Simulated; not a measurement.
# Gap against volume in antifluorite-type Li2S, displaced supercell (96 atoms)

The cell holds 96 atoms: 32 S and 64 Li. Cell: a = 11.417 Å, b = 11.417 Å, c = 11.417 Å, α = 90.0°, β = 90.0°, γ = 90.0°. It derives from Li2S (antifluorite-type), repeated 2×2×2. The starting structure: Antifluorite-type Li2S (a = 5.71 Å), 2 x 2 x 2 conventional cells; every coordinate displaced by a Gaussian of 0.09 Å.

Calculated with an electronic-structure code: Kohn-Sham DFT, PBE, PAW (set soft_2), plane waves; cutoff 420 eV, Γ point, fermi-dirac smearing of 0.05 eV. The relaxed cell was scaled evenly and the atoms were relaxed at each volume. The gap is that between the highest filled and the lowest empty Kohn-Sham level on the run's k-points.

| volume (Å³/atom) | gap (eV) |
| --- | --- |
| 13.952 | 3.305 |
| 14.572 | 3.345 |
| 15.037 | 3.370 |
| 15.502 | 3.391 |
| 15.967 | ? |
| 16.432 | 3.422 |

**Question.** Fit a straight line in ln V to the rows given and interpolate to the withheld row.

**Working.**

A volume deformation potential makes the spacing linear in u = ln(V/V0), with V0 = 15.502 Å³ the relaxed volume; v is the spacing.

```
u = ln(V/V0)  v (eV)
   -0.105360  3.3052
  -0.0618762  3.3454
  -0.0304587  3.3702
           0  3.3908
   0.0582686  3.4216
```

With n = 5: mean u = -0.0278853, mean v = 3.36664, Σ(u − ū)² = 0.015364, Σ(u − ū)(v − v̄) = 0.010882. Slope b = 0.010882 / 0.015364 = 0.70823; intercept a = v̄ − b ū = 3.3864.

At the withheld volume u = 0.02956, and v = a + b u.

Prediction at 15.967: 3.407 eV. The run gave 3.408 eV, so the fit is low by 5.8e-4 eV (0.017 % of the value).

The slope, +0.71 eV, says that the spacing widens on expansion. Among the rows given, the largest miss of the fit is at 13.952, by 0.0066 eV (5.6 % of the range of the table).

Limits: The table spans 16 % in volume, wide for a linear law. Semilocal functionals tend to put gaps under measured ones. Only the Γ point is sampled. The mesh needn't hold the band edges.

Wall times in the study that this comes from, which may hold more runs than are used here (PBE, Li2S, 96 atoms, k-mesh 1×1×1, cutoff 420 eV), all on 4 threads of Intel Xeon 6975P-C (Granite Rapids), shared host:

| run | runs | wall time |
| --- | --- | --- |
| SCF and DOS | 1 | 8 s |
| relaxation of atoms | 5 | 9.3 to 12 s each |

[Logs are printed without paths, hosts, clocks, repeated set-up lines and the standing remarks that a program may print on its own settings, such as how far it seeks lower states.]

[Hosts, paths, dates, database ids (printed as entryN), source tags and the programs' standing remarks are cut or masked in the printed files.]
